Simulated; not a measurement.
# Decaying states in the gap of CICl2F, part 3 of 3

A new crystal, CICl2F: structure, gap and complex bands. It is built by putting I for part of the F in the CCl2F2 structure of space group Fdd2, with the volume rescaled by atomic radii. The parent structure comes from the Materials Project.

LDA DFT, plane waves, PAW files (the session's first sound run).

So far, gap on path (eV): step 3 (the bulk crystal and its band edges, LDA) 2.41; step 6 (PBEsol) 2.44.

The structure was built from a prototype and need not be the compound's stable phase.

## Step 7: Complex bands at another level

This step: PBEsol DFT, plane waves, PAW files; complex bands by layer matching along the plane's normal.

The complex bands at that level, over its own gap, at (0, 0) and (-0.5, 0).

The input, input.yaml:

```yaml
crystal:
  lattice:
    - [5.555184059, 0.0, 0.0]
    - [2.643963847, 4.731264821, 0.0]
    - [-0.250165402, 3.244192552, 9.638647407]
  atoms:
    - { symbol: C, position: [0.0, 0.0687656124, 0.0] }
    - { symbol: C, position: [0.5, 0.2128134712, 0.5] }
    - { symbol: Cl, position: [0.2996729707, 0.1032424363, 0.0031062409] }
    - { symbol: Cl, position: [0.7003270293, 0.4060216479, 0.9968937591] }
    - { symbol: Cl, position: [0.2044834102, 0.5451968558, 0.5012379778] }
    - { symbol: Cl, position: [0.7955165898, 0.2509182438, 0.4987620222] }
    - { symbol: F, position: [0.9646220718, 0.9998770323, 0.8888229413] }
    - { symbol: F, position: [0.0353779282, 0.8533220454, 0.1111770587] }
    - { symbol: I, position: [0.4283208973, 0.1150543843, 0.315521969] }
    - { symbol: I, position: [0.5716791027, 0.8588972506, 0.684478031] }
kpoints:
  mp_grid: { grid: [6, 6, 6] }
scf:
  occupations: { method: fixed }
hamiltonian:
  xc: pbesol
output:
  eigenvalues: true
  transmission:
    leads: [[0, 0]]
    kpoints: [[0.0, 0.0], [-0.5, 0.0]]
    e_range: [-1.0, 3.44]
    de: 0.11
```

The run is started by

```
> dft run input.yaml --threads 2 --pin off --max-ram 4096MiB --backend cpu --events-out ev --progress --plain --runs-dir out
```

Numbers of over 12 decimals in the logs are rounded to 6 here.

What it wrote:

```text
[...]
Crystal: 10 atoms, lattice volume = 253.333 Å³
Basis set: ecut = 420 eV, 4951 PW (Γ)
Bands: 52, of which v1, the nominal top of the filled ones, is band 42 counted from 1 (41 counted from 0)
Symmetry: 2 space group operations
[...]
k-points: 68 of 216 (time reversal used)
[...]
SCF iter   1: F=—  HF=-21200.316584 eV  |F-HF|=—  |Δ(HF+E_count)|=         —  Δρ=5.72e-3  dr2=9.05e-2  ethr=1.77e-3  ⟨swp⟩=5.2  Hψ=12730  notcnv=0  defer=520
[...]
SCF iter   9: F=-21200.284564 eV  HF=-21200.284564 eV  |F-HF|=3.15e-8  |Δ(HF+E_count)|=   2.97e-7  Δρ=2.60e-6  dr2=2.68e-8  ethr=1.19e-10  ⟨swp⟩=15.9  Hψ=17077  notcnv=0
SCF 1 converged in 9 iterations: F = -21200.284564 eV  dr2 = 2.68e-8
[...]
transmission: 13 of 26 steps passed
transmission: 26 of 26 steps passed
SCF converged after 9 iterations
Free energy (F): -21200.284564 eV
[...]
Internal energy: -21200.284564 eV  (E = F + TS)
E sigma→0 (E₀):  -21200.284564 eV
Fermi energy:    2.493518 eV
[...]
--- Band table (eV; the first three rows and the last of 68) ---
  k-point 0: bands = [... 38 lower, 1.8618, 1.9986, 2.0780, 2.4570, 5.4747, 6.3055, 6.4179, 7.0685, ... 6 higher]
  k-point 1: bands = [... 38 lower, 1.8703, 1.9877, 2.0678, 2.4002, 5.5188, 6.3054, 6.4224, 7.0725, ... 6 higher]
  k-point 2: bands = [... 38 lower, 1.8913, 1.9635, 2.0449, 2.2894, 5.6010, 6.3066, 6.4325, 7.0809, ... 6 higher]
  k-point 67: bands = [... 38 lower, 1.7099, 1.9523, 2.2727, 2.3965, 4.9358, 5.7638, 6.6672, 7.2984, ... 6 higher]
--- Transmission ---
  basis      : 233 plane waves across, 13 finite elements along
  points     : 2, as listed
[...]
crystal 0  : F2Cl4C2I2, at the sites [0, 0], period 9.6386 Å: whole cells are its period
[...]
channels       : 0.000000e0 a spin
[...]
slowest decay  : 0.2928 /Å at (0.0000, 0.0000)
```

Run time: 77 s. Hardware: 2 threads of Arm Neoverse V2, shared host; peak memory 0.87 GiB; 2.3 min of CPU time.

This step gave:

* level to which the leads are filled: 1.220 eV from the Fermi level
* decay constant at the filling level, zone centre: 0.2928 Å⁻¹
* decay constant at the filling level, slowest listed point: 0.2928 Å⁻¹

K parallel (0, 0); values up to 1.5 1/Å, a degenerate pair printed once or twice; energies at which all values exceed this have no row. Table of Im kz of the slowest decaying states by energy, zero at the highest filled level on the SCF mesh:

```
energy (eV)  decay 1 (Å⁻¹)  decay 2 (Å⁻¹)  decay 3 (Å⁻¹)  decay 4 (Å⁻¹)
      -1.00          0.308          0.558          0.702           1.03
      -0.78          0.278          0.381          0.573          0.797
      -0.56         0.0783          0.165          0.214          0.595
      -0.34          0.122          0.247          0.321          0.611
      -0.12          0.385          0.455          0.623          0.999
      -0.01         0.0692          0.421          0.497          0.628
       0.10          0.146          0.448          0.530          0.632
       0.32          0.211          0.491          0.578          0.639
       0.54          0.247          0.524          0.611          0.643
       0.76          0.269          0.549          0.635          0.645
       0.98          0.284          0.569          0.646          0.652
       1.20          0.293          0.586          0.644          0.665
       1.42          0.297          0.599          0.640          0.675
       1.64          0.297          0.612          0.632          0.682
       1.86          0.293          0.622          0.687          0.821
       2.08          0.283          0.619          0.688          0.812
       2.30          0.267          0.614          0.685          0.777
       2.52          0.242          0.607          0.679          0.745
       2.74          0.197          0.597          0.665          0.668
       2.96         0.0691          0.584          0.603          0.655
       3.18         0.0978          0.535          0.566          0.639
       3.40          0.251          0.441          0.540          0.624
```

K parallel (-0.5, 0); values up to 1.5 1/Å, a degenerate pair printed once or twice; energies at which all values exceed this have no row. Table of Im kz of the slowest decaying states by energy, zero at the highest filled level on the SCF mesh:

```
energy (eV)  decay 1 (Å⁻¹)  decay 2 (Å⁻¹)  decay 3 (Å⁻¹)  decay 4 (Å⁻¹)
      -1.00          0.329          0.509          0.920           1.06
      -0.78          0.369          0.435          0.952           1.05
      -0.56          0.306          0.329          0.642           1.01
      -0.34          0.218          0.227          0.406          0.714
      -0.12         0.0303          0.118          0.451          0.769
      -0.01          0.178          0.463          0.795          0.985
       0.10          0.265          0.471          0.826          0.971
       0.32          0.353          0.469          0.875           1.01
       0.54          0.372          0.451          0.865           1.02
       0.76          0.389          0.473          0.857           1.01
       0.98          0.407          0.484          0.851           1.00
       1.20          0.425          0.486          0.847          0.979
       1.42          0.451          0.477          0.845          0.946
       1.64          0.452          0.496          0.843          0.908
       1.86          0.425          0.529          0.839          0.869
       2.08          0.393          0.552          0.744          0.834
       2.30          0.335          0.571          0.674          0.801
       2.52          0.271          0.319          0.589          0.610
       2.74          0.296          0.415          0.535          0.607
       2.96          0.275          0.456          0.633          0.693
       3.18          0.172          0.419          0.653           1.00
       3.40          0.320          0.363          0.642           1.00
```

At the listed wavevectors the last open channel is at -0.12 eV and the next at +3.07 eV on the grid, wider than the gap, since narrow bands can fall between grid energies. At +1.20 eV, the grid energy nearest the filling level (the middle of the gap on the SCF mesh), the slowest state at the listed wavevectors decays with κ = 0.293 Å⁻¹, its amplitude falling by e over 3.4 Å; the first such run, plane (001), gave 0.287 Å⁻¹.

## Step 8: The same cell, other settings

This step: LDA DFT, plane waves, PAW files; complex bands by layer matching along the plane's normal; changed: scf.occupations = {"method": "fermi_dirac", "width": 5.0}, scf.max_iter = 100.

This run repeats an earlier one, its twin (the complex run, plane (001)), with three settings changed (scf.occupations.method, scf.occupations.width, scf.max_iter; files written aside). The setting was drawn as a possible misstep, on purpose. Where the input is shown as a difference, that is against the step before, not the twin.

input.yaml: that of step 7 with these lines changed.

```diff
@@ -19,5 +19,6 @@
 scf:
-  occupations: { method: fixed }
+  occupations: { method: fermi_dirac, width: 5.0 }
+  max_iter: 100
 hamiltonian:
-  xc: pbesol
+  xc: lda
 output:
@@ -27,3 +28,3 @@
     kpoints: [[0.0, 0.0], [-0.5, 0.0]]
-    e_range: [-1.0, 3.44]
+    e_range: [-1.0, 3.41]
     de: 0.11
```

What it wrote:

```text
band count auto-derived: 477 (N_el = 84.0; filled up to band 42; 52 by the electrons, moments and atoms)
Engine: dft, aarch64-unknown-linux-gnu
Pseudopotentials: kind: paw
Pseudopotential: C, paw, valence charge 4, recommended cutoff 420 eV (normal), C.paw
Pseudopotential: Cl, paw, valence charge 7, recommended cutoff 420 eV (normal), Cl.paw
Pseudopotential: F, paw, valence charge 7, recommended cutoff 420 eV (normal), F.paw
Pseudopotential: I, paw, valence charge 17, recommended cutoff 420 eV (normal), I.paw
Functional definition: SPW92
  exchange = slater_x
  correlation = pw_c
Crystal: 10 atoms, lattice volume = 253.333 Å³
Basis set: ecut = 420 eV, 4951 PW (Γ)
Bands: 477, of which v1, the nominal top of the filled ones, is band 42 counted from 1 (41 counted from 0)
Symmetry: 2 space group operations
Space group: C2 (ITA 5), of the structure as read, at distance tolerance 6.3e-5 Å
k-points: 68 of 216 (time reversal used)
Non-local potential: C, projectors of the file, l = 0: 2, l = 1: 2, l = 2: 1
Non-local potential: Cl, projectors of the file, l = 0: 2, l = 1: 2, l = 2: 2
Non-local potential: F, projectors of the file, l = 0: 2, l = 1: 2, l = 2: 1
Non-local potential: I, projectors of the file, l = 0: 2, l = 1: 2, l = 2: 2, l = 3: 2
PAW form: soft (Blöchl's): semilocal exchange-correlation on the pseudo side does not see the compensation charge
PAW frozen core: C, regenerated for the run's functional, and the local potential with it (the file was generated under x = pbe(κ = 0.804, μ = 0.219515), c = pbe(β = 0.066725))
PAW frozen core: Cl, regenerated for the run's functional, and the local potential with it (the file was generated under x = pbe(κ = 0.804, μ = 0.219515), c = pbe(β = 0.066725))
PAW frozen core: F, regenerated for the run's functional, and the local potential with it (the file was generated under x = pbe(κ = 0.804, μ = 0.219515), c = pbe(β = 0.066725))
PAW frozen core: I, regenerated for the run's functional, and the local potential with it (the file was generated under x = pbe(κ = 0.804, μ = 0.219515), c = pbe(β = 0.066725))
PAW one-centre angular grid: C, 110 points (default); XC on 64 Gauss nodes
PAW one-centre angular grid: Cl, 110 points (default); XC on 64 Gauss nodes
PAW one-centre angular grid: F, 110 points (default); XC on 64 Gauss nodes
PAW one-centre angular grid: I, 590 points (default); XC on 64 Gauss nodes
Initial density: superposition of atomic densities (neutral atoms: chi_scale 0, normalization atom), corrected by the library's trained network
Initial wavefunctions: pseudopotential atomic-orbital guess
Functional: x = slater, c = lda
SCF iter   1: F=—  HF=-21127.464672 eV  |F-HF|=—  |Δ(HF+E_count)|=         —  Δρ=9.11e-2  dr2=2.34e1  ethr=1.77e-3  ⟨swp⟩=12.1  Hψ=186638  notcnv=0
preconditioner: auto → LDOS  [metal: Δε(μ)=2.428 eV  Ē_g=52.132 eV  σ=5.000 eV  W_gap=0.12  n_scr=46 (ndim 8)  ℏωp=18.1 eV  f_vac=0.173  D(μ)=4.36/eV (n_scr^D=28)  β→1.0]
SCF iter   2: F=—  HF=-21120.826025 eV  |F-HF|=—  |Δ(HF+E_count)|=    6.64e0  Δρ=2.06e-2  dr2=6.40e-1  ethr=1.77e-3  ⟨swp⟩=2.1  Hψ=36999  notcnv=0
preconditioner: auto → Kerker (q_TF=auto, 2.270 Å⁻¹)  [metal: Δε(μ)=2.977 eV  Ē_g=53.247 eV  σ=5.000 eV  W_gap=0.15  n_scr=46 (ndim 8)  ℏωp=18.1 eV  f_vac=0.001  D(μ)=4.12/eV (n_scr^D=24)  β→0.5]
SCF iter   3: F=—  HF=-21120.727449 eV  |F-HF|=—  |Δ(HF+E_count)|=   9.86e-2  Δρ=8.92e-3  dr2=2.88e-1  ethr=7.61e-4  ⟨swp⟩=1.0  Hψ=32980  notcnv=0
SCF iter   4: F=—  HF=-21120.667835 eV  |F-HF|=—  |Δ(HF+E_count)|=   5.96e-2  Δρ=2.10e-3  dr2=2.18e-2  ethr=3.43e-4  ⟨swp⟩=1.0  Hψ=32436  notcnv=0
SCF iter   5: F=—  HF=-21120.663848 eV  |F-HF|=—  |Δ(HF+E_count)|=   3.99e-3  Δρ=6.06e-4  dr2=2.68e-3  ethr=2.59e-5  ⟨swp⟩=1.0  Hψ=32982  notcnv=0
SCF iter   6: F=—  HF=-21120.663373 eV  |F-HF|=—  |Δ(HF+E_count)|=   4.75e-4  Δρ=1.89e-4  dr2=2.25e-4  ethr=3.19e-6  ⟨swp⟩=1.9  Hψ=39987  notcnv=0
SCF iter   7: F=—  HF=-21120.663332 eV  |F-HF|=—  |Δ(HF+E_count)|=   4.13e-5  Δρ=6.34e-5  dr2=2.20e-5  ethr=2.68e-7  ⟨swp⟩=2.0  Hψ=39017  notcnv=0
SCF iter   8: F=—  HF=-21120.663519 eV  |F-HF|=—  |Δ(HF+E_count)|=   1.87e-4  Δρ=2.37e-5  dr2=2.84e-6  ethr=2.62e-8  ⟨swp⟩=2.0  Hψ=36276  notcnv=0
```

It took 10 min on 2 threads; peak memory 3.4 GiB.

Residual by cycle:

cycle, log10 residual and a bar from the least value:
```
        1        1.4 ##############################
        2       -0.2 #######################
        3       -0.5 ######################
        4       -1.7 #################
        5       -2.6 #############
        6       -3.6 ########
        7       -4.7 ####
        8       -5.5
```

The run was cut off at its time limit.

After 8 cycles the residual stands at 2.8e-6.

The fault put into the input: a smearing of electronvolts (scf.occupations = {"method": "fermi_dirac", "width": 5.0}).

## Step 9: Outcome

| Quantity | Value |
| --- | --- |
| band gap | 2.41 eV |
| least decay constant at mid-gap, normal to (001) | 0.287 Å⁻¹ |
| least decay constant on a mesh, normal to (001) | 0.288 Å⁻¹ |
| least decay constant, PBEsol | 0.293 Å⁻¹ |

With LDA, the slowest decay at the wavevectors tried is κ = 0.287 Å⁻¹, normal to (001). Through such a film the transmission near mid-gap falls as exp(−2κd), a factor of ten every 4.0 Å. A free electron under a barrier of half the gap would need a mass of 0.26 mₑ to decay at this rate. With PBEsol the gap goes from 2.41 to 2.44 eV and the decay constant, over the first 2 listed wavevectors, from 0.287 to 0.293 Å⁻¹. The compound is made up by substitution; its stability against other phases and against distortions of the cell's symmetry was not tested. A semilocal functional narrows gaps, while spin-orbit coupling, left out here, narrows them in compounds of heavy elements, so the error in κ can go either way.

[Logs are printed without paths, hosts, clocks, repeated set-up lines and the standing remarks that a program may print on its own settings, such as how far it seeks lower states.]

[Hosts, paths, dates, database ids (printed as entryN), source tags and the programs' standing remarks are cut or masked in the printed files.]

[New means built here by substitution; the compound itself may be known and measured.]
